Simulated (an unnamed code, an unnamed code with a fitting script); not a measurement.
# Mesh, cutoff and frequencies in RPA: Diamond (Fd-3m, 2 atoms a cell), part 3 of 4

How far must mesh and response cutoff go for RPA on Diamond (Fd-3m, 2 atoms a cell)?

unnamed code; EXX+RPA on LDA, plane waves, norm-conserving pseudopotentials.

So far. Step 17 (Long-wave term, 5×5×5 mesh, cutoffs to 160 eV, 54 empty …): Extrapolated from these cutoffs, the correlation energy is -7.10 eV per atom (fit error 0.02); such a limit moves with the range of cutoffs. Step 18 (Response cutoff, 5×5×5 mesh, cutoffs to 340 eV, 161 …): Extrapolated from these cutoffs, the correlation energy is -7.21 eV per atom (fit error 0.00); such a limit moves with the range of cutoffs.

## (19) Response cutoff, 5×5×5 mesh, cutoffs to 340 eV, 169 empty bands, volume +5 %

input.yaml reads:

```yaml
crystal:
  lattice:
    - [0.0, 1.8126107709, 1.8126107709]
    - [1.8126107709, 0.0, 1.8126107709]
    - [1.8126107709, 1.8126107709, 0.0]
  atoms:
    - { symbol: C, position: [0.5, 0.5, 0.5] }
    - { symbol: C, position: [0.75, 0.75, 0.75] }
kpoints:
  mp_grid: { grid: [5, 5, 5] }
hamiltonian:
  xc: lda
  pseudopotentials: { kind: nc, xc_functional: pbe }
scf:
  occupations: { method: fixed }
  lower_state_search: "off"
  convergence: { dr2_threshold: 1.0e-09 }
output:
  rpa_energy:
    ecut_chi_ladder: [204, 238, 272, 306, 340]
    long_wavelength: optical_limit
    n_empty_bands: 169
basis:
  ecutwfc: 1115.666836
  xc_grid: 3
```

The run is started by

```
$ dft run input.yaml --threads 4 --pin off --max-ram 18432MiB --backend cpu --events-out ev --progress --plain --runs-dir out
```

What it wrote:

```text
[...]
Crystal: 2 atoms, lattice volume = 11.911 Å³
Basis set: ecut = 1115.666836 eV, 965 PW (Γ), exchange–correlation on 90×90×90 points (27 copies of the dense FFT grid, shifted against one another)
Bands: 8, of which v1, the nominal top of the filled ones, is band 4 counted from 1 (3 counted from 0)
Symmetry: 48 space group operations
[...]
k-points: 10 of 125
[...]
( 0.0000,  0.2000, -0.2000)    0.98044     0.177300           0.177233   0.093854
    ( 0.0000,  0.2000,  0.4000)    1.14967     0.227342           0.227248   0.125959
    ( 0.0000,  0.0000,  0.4000)    1.20079     0.234258           0.234157   0.134508
    ( 0.0000,  0.4000,  0.4000)    1.38655     0.301219           0.301079   0.176729
  core–valence xc dropped  : E_EXX =      -296.642315 eV   E_EXX+RPA =      -311.102405 eV
  core–valence xc semilocal: E_EXX =      -317.766810 eV   E_EXX+RPA =      -332.226900 eV
[key lines of the parts left out:]
SCF converged after 8 iterations
Free energy (F): -326.992774 eV
Fermi energy:    12.462039 eV
```

Run time: 10 s. Hardware: 4 threads of Arm Neoverse V1, shared host; peak memory 0.42 GiB.

This step gave:

| Item | Value |
| --- | --- |
| exact exchange energy | -85.7676 eV |
| RPA correlation energy | -14.46 eV |

Extrapolated from these cutoffs, the correlation energy is -7.23 eV per atom (fit error 0.00); such a limit moves with the range of cutoffs.

## (20) Bands, 5×5×5 mesh, cutoffs to 160 eV, 125 empty bands

input.yaml, the sections that differ from step 19:

```yaml
crystal:
  lattice:
    - [0.0, 1.78337, 1.78337]
    - [1.78337, 0.0, 1.78337]
    - [1.78337, 1.78337, 0.0]
  atoms:
    - { symbol: C, position: [0.5, 0.5, 0.5] }
    - { symbol: C, position: [0.75, 0.75, 0.75] }
output:
  rpa_energy:
    ecut_chi_ladder: [96, 112, 128, 144, 160]
    long_wavelength: optical_limit
    n_empty_bands: 125
# kpoints, hamiltonian, scf, basis: as in step 19
```

What it wrote:

```text
[...]
Crystal: 2 atoms, lattice volume = 11.344 Å³
Basis set: ecut = 1115.666836 eV, 941 PW (Γ), exchange–correlation on 90×90×90 points (27 copies of the dense FFT grid, shifted against one another)
Bands: 8, of which v1, the nominal top of the filled ones, is band 4 counted from 1 (3 counted from 0)
Symmetry: 48 space group operations
[...]
k-points: 10 of 125
[...]
( 0.0000,  0.2000, -0.2000)    0.99651     0.177792           0.177689   0.094760
    ( 0.0000,  0.2000,  0.4000)    1.16852     0.227970           0.227824   0.127158
    ( 0.0000,  0.0000,  0.4000)    1.22048     0.235055           0.234894   0.135832
    ( 0.0000,  0.4000,  0.4000)    1.40928     0.302017           0.301795   0.178328
  core–valence xc dropped  : E_EXX =      -296.646251 eV   E_EXX+RPA =      -310.831774 eV
  core–valence xc semilocal: E_EXX =      -317.847543 eV   E_EXX+RPA =      -332.033067 eV
[key lines of the parts left out:]
SCF converged after 8 iterations
Free energy (F): -327.046218 eV
Fermi energy:    13.329724 eV
```

Wall time 4.9 s (4 threads); peak memory 0.34 GiB; 16 s of CPU time.

Numbers from this step:

```yaml
exact_exchange_energy: -86.8771 eV
rpa_correlation_energy: -14.19 eV
```

Extrapolated from these cutoffs, the correlation energy is -7.09 eV per atom (fit error 0.02); such a limit moves with the range of cutoffs.

## (21) Bands, 5×5×5 mesh, cutoffs to 160 eV, 132 empty bands, volume +5 %

input.yaml, the sections that differ from step 20:

```yaml
crystal:
  lattice:
    - [0.0, 1.8126107709, 1.8126107709]
    - [1.8126107709, 0.0, 1.8126107709]
    - [1.8126107709, 1.8126107709, 0.0]
  atoms:
    - { symbol: C, position: [0.5, 0.5, 0.5] }
    - { symbol: C, position: [0.75, 0.75, 0.75] }
output:
  rpa_energy:
    ecut_chi_ladder: [96, 112, 128, 144, 160]
    long_wavelength: optical_limit
    n_empty_bands: 132
# kpoints, hamiltonian, scf, basis: as in step 20
```

What it wrote:

```text
[...]
Crystal: 2 atoms, lattice volume = 11.911 Å³
Basis set: ecut = 1115.666836 eV, 965 PW (Γ), exchange–correlation on 90×90×90 points (27 copies of the dense FFT grid, shifted against one another)
Bands: 8, of which v1, the nominal top of the filled ones, is band 4 counted from 1 (3 counted from 0)
Symmetry: 48 space group operations
[...]
k-points: 10 of 125
[...]
( 0.0000,  0.2000, -0.2000)    0.98044     0.177300           0.177204   0.093953
    ( 0.0000,  0.2000,  0.4000)    1.14967     0.227342           0.227206   0.126089
    ( 0.0000,  0.0000,  0.4000)    1.20079     0.234258           0.234109   0.134622
    ( 0.0000,  0.4000,  0.4000)    1.38655     0.301219           0.301012   0.176859
  core–valence xc dropped  : E_EXX =      -296.642315 eV   E_EXX+RPA =      -310.893935 eV
  core–valence xc semilocal: E_EXX =      -317.766810 eV   E_EXX+RPA =      -332.018430 eV
[key lines of the parts left out:]
SCF converged after 8 iterations
Free energy (F): -326.992774 eV
Fermi energy:    12.462039 eV
```

Elapsed: 5.2 s, on 4 threads; peak memory 0.35 GiB; 17 s of CPU time.

Numbers from this step:

```
exact exchange energy  : -85.7676 eV
RPA correlation energy : -14.25 eV
```

Extrapolated from these cutoffs, the correlation energy is -7.13 eV per atom (fit error 0.02); such a limit moves with the range of cutoffs.

## (22) Wavefunction cutoff, 5×5×5 mesh, cutoffs to 160 eV, 52 empty bands

input.yaml, the sections that differ from step 21:

```yaml
crystal:
  lattice:
    - [0.0, 1.78337, 1.78337]
    - [1.78337, 0.0, 1.78337]
    - [1.78337, 1.78337, 0.0]
  atoms:
    - { symbol: C, position: [0.5, 0.5, 0.5] }
    - { symbol: C, position: [0.75, 0.75, 0.75] }
output:
  rpa_energy:
    ecut_chi_ladder: [96, 112, 128, 144, 160]
    long_wavelength: optical_limit
    n_empty_bands: 52
basis:
  ecutwfc: 781
  xc_grid: 3
# kpoints, hamiltonian, scf: as in step 21
```

What it wrote:

```text
Warning: basis.ecutwfc = 781 eV is below the records' recommended 1115.666836 eV, and the density's cutoff is lower with it unless basis.ecutrho_ratio is high enough to keep the records' density cutoff: compare with a run at a higher cutoff
[...]
Crystal: 2 atoms, lattice volume = 11.344 Å³
Basis set: ecut = 781 eV, 537 PW (Γ), exchange–correlation on 72×72×72 points (27 copies of the dense FFT grid, shifted against one another)
[...]
( 0.0000,  0.2000, -0.2000)    0.99651     0.177863           0.177339   0.094783
    ( 0.0000,  0.2000,  0.4000)    1.16852     0.228040           0.227305   0.127185
    ( 0.0000,  0.0000,  0.4000)    1.22048     0.235112           0.234300   0.135859
    ( 0.0000,  0.4000,  0.4000)    1.40928     0.302071           0.300973   0.178359
  core–valence xc dropped  : E_EXX =      -296.580783 eV   E_EXX+RPA =      -310.763328 eV
  core–valence xc semilocal: E_EXX =      -317.756854 eV   E_EXX+RPA =      -331.939399 eV
[key lines of the parts left out:]
SCF converged after 8 iterations
Free energy (F): -326.955962 eV
Fermi energy:    13.356716 eV
```

Run time: 2.2 s. Hardware: 4 threads; peak memory 0.28 GiB.

Numbers from this step:

```
exact exchange energy  : -86.8765 eV
RPA correlation energy : -14.18 eV
```

Extrapolated from these cutoffs, the correlation energy is -7.09 eV per atom (fit error 0.02); such a limit moves with the range of cutoffs.

## (23) Wavefunction cutoff, 5×5×5 mesh, cutoffs to 160 eV, 54 empty bands, volume +5 %

input.yaml, the sections that differ from step 22:

```yaml
crystal:
  lattice:
    - [0.0, 1.8126107709, 1.8126107709]
    - [1.8126107709, 0.0, 1.8126107709]
    - [1.8126107709, 1.8126107709, 0.0]
  atoms:
    - { symbol: C, position: [0.5, 0.5, 0.5] }
    - { symbol: C, position: [0.75, 0.75, 0.75] }
output:
  rpa_energy:
    ecut_chi_ladder: [96, 112, 128, 144, 160]
    long_wavelength: optical_limit
    n_empty_bands: 54
# kpoints, hamiltonian, scf, basis: as in step 22
```

What it wrote:

```text
[...]
Crystal: 2 atoms, lattice volume = 11.911 Å³
Basis set: ecut = 781 eV, 609 PW (Γ), exchange–correlation on 72×72×72 points (27 copies of the dense FFT grid, shifted against one another)
Bands: 8, of which v1, the nominal top of the filled ones, is band 4 counted from 1 (3 counted from 0)
Symmetry: 48 space group operations
[...]
k-points: 10 of 125
[...]
( 0.0000,  0.2000, -0.2000)    0.98044     0.177378           0.176874   0.093976
    ( 0.0000,  0.2000,  0.4000)    1.14967     0.227418           0.226712   0.126115
    ( 0.0000,  0.0000,  0.4000)    1.20079     0.234317           0.233532   0.134647
    ( 0.0000,  0.4000,  0.4000)    1.38655     0.301277           0.300221   0.176889
  core–valence xc dropped  : E_EXX =      -296.577468 eV   E_EXX+RPA =      -310.825894 eV
  core–valence xc semilocal: E_EXX =      -317.676749 eV   E_EXX+RPA =      -331.925176 eV
[key lines of the parts left out:]
SCF converged after 8 iterations
Free energy (F): -326.903056 eV
Fermi energy:    12.466709 eV
```

Wall time 2.3 s (4 threads); peak memory 0.28 GiB.

This step gave:

```yaml
exact_exchange_energy: -85.7667 eV
rpa_correlation_energy: -14.25 eV
```

Extrapolated from these cutoffs, the correlation energy is -7.12 eV per atom (fit error 0.02); such a limit moves with the range of cutoffs.

## (24) Pair-density box, 5×5×5 mesh, cutoffs to 160 eV, 52 empty bands

input.yaml, the sections that differ from step 23:

```yaml
crystal:
  lattice:
    - [0.0, 1.78337, 1.78337]
    - [1.78337, 0.0, 1.78337]
    - [1.78337, 1.78337, 0.0]
  atoms:
    - { symbol: C, position: [0.5, 0.5, 0.5] }
    - { symbol: C, position: [0.75, 0.75, 0.75] }
output:
  rpa_energy:
    ecut_chi_ladder: [96, 112, 128, 144, 160]
    long_wavelength: optical_limit
    n_empty_bands: 52
    ecutfock_ratio: 2
basis:
  ecutwfc: 1115.666836
  xc_grid: 3
# kpoints, hamiltonian, scf: as in step 23
```

What it wrote:

```text
[...]
Crystal: 2 atoms, lattice volume = 11.344 Å³
Basis set: ecut = 1115.666836 eV, 941 PW (Γ), exchange–correlation on 90×90×90 points (27 copies of the dense FFT grid, shifted against one another)
Bands: 8, of which v1, the nominal top of the filled ones, is band 4 counted from 1 (3 counted from 0)
Symmetry: 48 space group operations
[...]
k-points: 10 of 125
[...]
( 0.0000,  0.2000, -0.2000)    0.99651     0.177792           0.177276   0.094760
    ( 0.0000,  0.2000,  0.4000)    1.16852     0.227970           0.227246   0.127158
    ( 0.0000,  0.0000,  0.4000)    1.22048     0.235055           0.234255   0.135832
    ( 0.0000,  0.4000,  0.4000)    1.40928     0.302017           0.300931   0.178327
  core–valence xc dropped  : E_EXX =      -296.646251 eV   E_EXX+RPA =      -310.833640 eV
  core–valence xc semilocal: E_EXX =      -317.847543 eV   E_EXX+RPA =      -332.034932 eV
[key lines of the parts left out:]
SCF converged after 8 iterations
Free energy (F): -327.046218 eV
Fermi energy:    13.329724 eV
```

It took 2.8 s on 4 threads; peak memory 0.29 GiB; 9.1 s of CPU time.

This step gave:

```
exact exchange energy  : -86.8771 eV
RPA correlation energy : -14.19 eV
```

Extrapolated from these cutoffs, the correlation energy is -7.09 eV per atom (fit error 0.02); such a limit moves with the range of cutoffs.

## (25) Pair-density box, 5×5×5 mesh, cutoffs to 160 eV, 54 empty bands, volume +5 %

input.yaml, the sections that differ from step 24:

```yaml
crystal:
  lattice:
    - [0.0, 1.8126107709, 1.8126107709]
    - [1.8126107709, 0.0, 1.8126107709]
    - [1.8126107709, 1.8126107709, 0.0]
  atoms:
    - { symbol: C, position: [0.5, 0.5, 0.5] }
    - { symbol: C, position: [0.75, 0.75, 0.75] }
output:
  rpa_energy:
    ecut_chi_ladder: [96, 112, 128, 144, 160]
    long_wavelength: optical_limit
    n_empty_bands: 54
    ecutfock_ratio: 2
# kpoints, hamiltonian, scf, basis: as in step 24
```

What it wrote:

```text
[...]
Crystal: 2 atoms, lattice volume = 11.911 Å³
Basis set: ecut = 1115.666836 eV, 965 PW (Γ), exchange–correlation on 90×90×90 points (27 copies of the dense FFT grid, shifted against one another)
Bands: 8, of which v1, the nominal top of the filled ones, is band 4 counted from 1 (3 counted from 0)
Symmetry: 48 space group operations
[...]
k-points: 10 of 125
[...]
( 0.0000,  0.2000, -0.2000)    0.98044     0.177300           0.176805   0.093953
    ( 0.0000,  0.2000,  0.4000)    1.14967     0.227342           0.226647   0.126088
    ( 0.0000,  0.0000,  0.4000)    1.20079     0.234258           0.233484   0.134621
    ( 0.0000,  0.4000,  0.4000)    1.38655     0.301219           0.300176   0.176858
  core–valence xc dropped  : E_EXX =      -296.642315 eV   E_EXX+RPA =      -310.895447 eV
  core–valence xc semilocal: E_EXX =      -317.766810 eV   E_EXX+RPA =      -332.019942 eV
[key lines of the parts left out:]
SCF converged after 8 iterations
Free energy (F): -326.992774 eV
Fermi energy:    12.462039 eV
```

It took 3 s on 4 threads; peak memory 0.29 GiB; 9.7 s of CPU time.

Numbers from this step:

```
exact exchange energy  : -85.7676 eV
RPA correlation energy : -14.25 eV
```

Extrapolated from these cutoffs, the correlation energy is -7.13 eV per atom (fit error 0.02); such a limit moves with the range of cutoffs.

## (26) k mesh, 8×8×8 mesh, cutoffs to 160 eV, 52 empty bands

input.yaml, the sections that differ from step 25:

```yaml
crystal:
  lattice:
    - [0.0, 1.78337, 1.78337]
    - [1.78337, 0.0, 1.78337]
    - [1.78337, 1.78337, 0.0]
  atoms:
    - { symbol: C, position: [0.5, 0.5, 0.5] }
    - { symbol: C, position: [0.75, 0.75, 0.75] }
kpoints:
  mp_grid: { grid: [8, 8, 8] }
output:
  rpa_energy:
    ecut_chi_ladder: [96, 112, 128, 144, 160]
    long_wavelength: optical_limit
    n_empty_bands: 52
# hamiltonian, scf, basis: as in step 25
```

What it wrote:

```text
[...]
Crystal: 2 atoms, lattice volume = 11.344 Å³
Basis set: ecut = 1115.666836 eV, 941 PW (Γ), exchange–correlation on 90×90×90 points (27 copies of the dense FFT grid, shifted against one another)
Bands: 8, of which v1, the nominal top of the filled ones, is band 4 counted from 1 (3 counted from 0)
Symmetry: 48 space group operations
[...]
k-points: 29 of 512
[...]
( 0.0000,  0.1250, -0.1250)    0.62282     0.081639           0.081447   0.038802
    ( 0.0000,  0.1250,  0.2500)    0.73032     0.108028           0.107761   0.052815
    ( 0.0000,  0.0000,  0.2500)    0.76280     0.113964           0.113671   0.057100
    ( 0.0000,  0.2500,  0.2500)    0.88080     0.149274           0.148883   0.075728
  core–valence xc dropped  : E_EXX =      -296.672172 eV   E_EXX+RPA =      -310.872703 eV
  core–valence xc semilocal: E_EXX =      -317.869470 eV   E_EXX+RPA =      -332.070000 eV
[key lines of the parts left out:]
SCF converged after 8 iterations
Free energy (F): -327.082068 eV
Fermi energy:    13.318933 eV
```

It took 29 s on 4 threads; peak memory 0.32 GiB; 1.7 min of CPU time.

Numbers from this step:

* exact exchange energy: -86.8399 eV
* RPA correlation energy: -14.20 eV

Extrapolated from these cutoffs, the correlation energy is -7.10 eV per atom (fit error 0.02); such a limit moves with the range of cutoffs.

## (27) k mesh, 8×8×8 mesh, cutoffs to 160 eV, 54 empty bands, volume +5 %

input.yaml, the sections that differ from step 26:

```yaml
crystal:
  lattice:
    - [0.0, 1.8126107709, 1.8126107709]
    - [1.8126107709, 0.0, 1.8126107709]
    - [1.8126107709, 1.8126107709, 0.0]
  atoms:
    - { symbol: C, position: [0.5, 0.5, 0.5] }
    - { symbol: C, position: [0.75, 0.75, 0.75] }
output:
  rpa_energy:
    ecut_chi_ladder: [96, 112, 128, 144, 160]
    long_wavelength: optical_limit
    n_empty_bands: 54
# kpoints, hamiltonian, scf, basis: as in step 26
```

What it wrote:

```text
[...]
Crystal: 2 atoms, lattice volume = 11.911 Å³
Basis set: ecut = 1115.666836 eV, 965 PW (Γ), exchange–correlation on 90×90×90 points (27 copies of the dense FFT grid, shifted against one another)
Bands: 8, of which v1, the nominal top of the filled ones, is band 4 counted from 1 (3 counted from 0)
Symmetry: 48 space group operations
[...]
k-points: 29 of 512
[...]
( 0.0000,  0.1250, -0.1250)    0.61277     0.081438           0.081253   0.038466
    ( 0.0000,  0.1250,  0.2500)    0.71854     0.107759           0.107502   0.052346
    ( 0.0000,  0.0000,  0.2500)    0.75049     0.113638           0.113355   0.056578
    ( 0.0000,  0.2500,  0.2500)    0.86659     0.148914           0.148536   0.075085
  core–valence xc dropped  : E_EXX =      -296.666973 eV   E_EXX+RPA =      -310.930399 eV
  core–valence xc semilocal: E_EXX =      -317.787558 eV   E_EXX+RPA =      -332.050984 eV
[key lines of the parts left out:]
SCF converged after 8 iterations
Free energy (F): -327.027738 eV
Fermi energy:    12.451364 eV
```

Wall time 30 s (4 threads); peak memory 0.33 GiB; 1.7 min of CPU time.

Numbers from this step:

- exact exchange energy: -85.7301 eV
- RPA correlation energy: -14.26 eV

Extrapolated from these cutoffs, the correlation energy is -7.13 eV per atom (fit error 0.02); such a limit moves with the range of cutoffs.

## (28) Wavefunction cutoff, 5×5×5 mesh, cutoffs to 160 eV, 52 empty bands

input.yaml, the sections that differ from step 27:

```yaml
crystal:
  lattice:
    - [0.0, 1.78337, 1.78337]
    - [1.78337, 0.0, 1.78337]
    - [1.78337, 1.78337, 0.0]
  atoms:
    - { symbol: C, position: [0.5, 0.5, 0.5] }
    - { symbol: C, position: [0.75, 0.75, 0.75] }
kpoints:
  mp_grid: { grid: [5, 5, 5] }
output:
  rpa_energy:
    ecut_chi_ladder: [96, 112, 128, 144, 160]
    long_wavelength: optical_limit
    n_empty_bands: 52
basis:
  ecutwfc: 1450
  xc_grid: 3
# hamiltonian, scf: as in step 27
```

What it wrote:

```text
[...]
Crystal: 2 atoms, lattice volume = 11.344 Å³
Basis set: ecut = 1450 eV, 1411 PW (Γ), exchange–correlation on 96×96×96 points (27 copies of the dense FFT grid, shifted against one another)
Bands: 8, of which v1, the nominal top of the filled ones, is band 4 counted from 1 (3 counted from 0)
Symmetry: 48 space group operations
[...]
k-points: 10 of 125
[...]
( 0.0000,  0.2000, -0.2000)    0.99651     0.177791           0.177276   0.094760
    ( 0.0000,  0.2000,  0.4000)    1.16852     0.227970           0.227245   0.127158
    ( 0.0000,  0.0000,  0.4000)    1.22048     0.235054           0.234254   0.135832
    ( 0.0000,  0.4000,  0.4000)    1.40928     0.302016           0.300930   0.178327
  core–valence xc dropped  : E_EXX =      -296.646737 eV   E_EXX+RPA =      -310.834183 eV
  core–valence xc semilocal: E_EXX =      -317.847619 eV   E_EXX+RPA =      -332.035065 eV
[key lines of the parts left out:]
SCF converged after 8 iterations
Free energy (F): -327.046568 eV
Fermi energy:    13.329619 eV
```

The job ended after 3.8 s (4 threads; peak memory 0.3 GiB).

This step gave:

- exact exchange energy: -86.8772 eV
- RPA correlation energy: -14.19 eV

Extrapolated from these cutoffs, the correlation energy is -7.09 eV per atom (fit error 0.02); such a limit moves with the range of cutoffs.

[end of part 3 of 4]

[Paths, hosts, dates, memory and timing lines, banners, echoed tables and standing remarks are left out of the program output.]

[Logs are printed without paths, hosts, clocks, repeated set-up lines and the standing remarks that a program may print on its own settings, such as how far it seeks lower states.]

[Runs of the session that timed out or met a known fault of the program may be left out.]

[Hosts, paths, dates, database ids (printed as entryN), source tags and the programs' standing remarks are cut or masked in the printed files.]
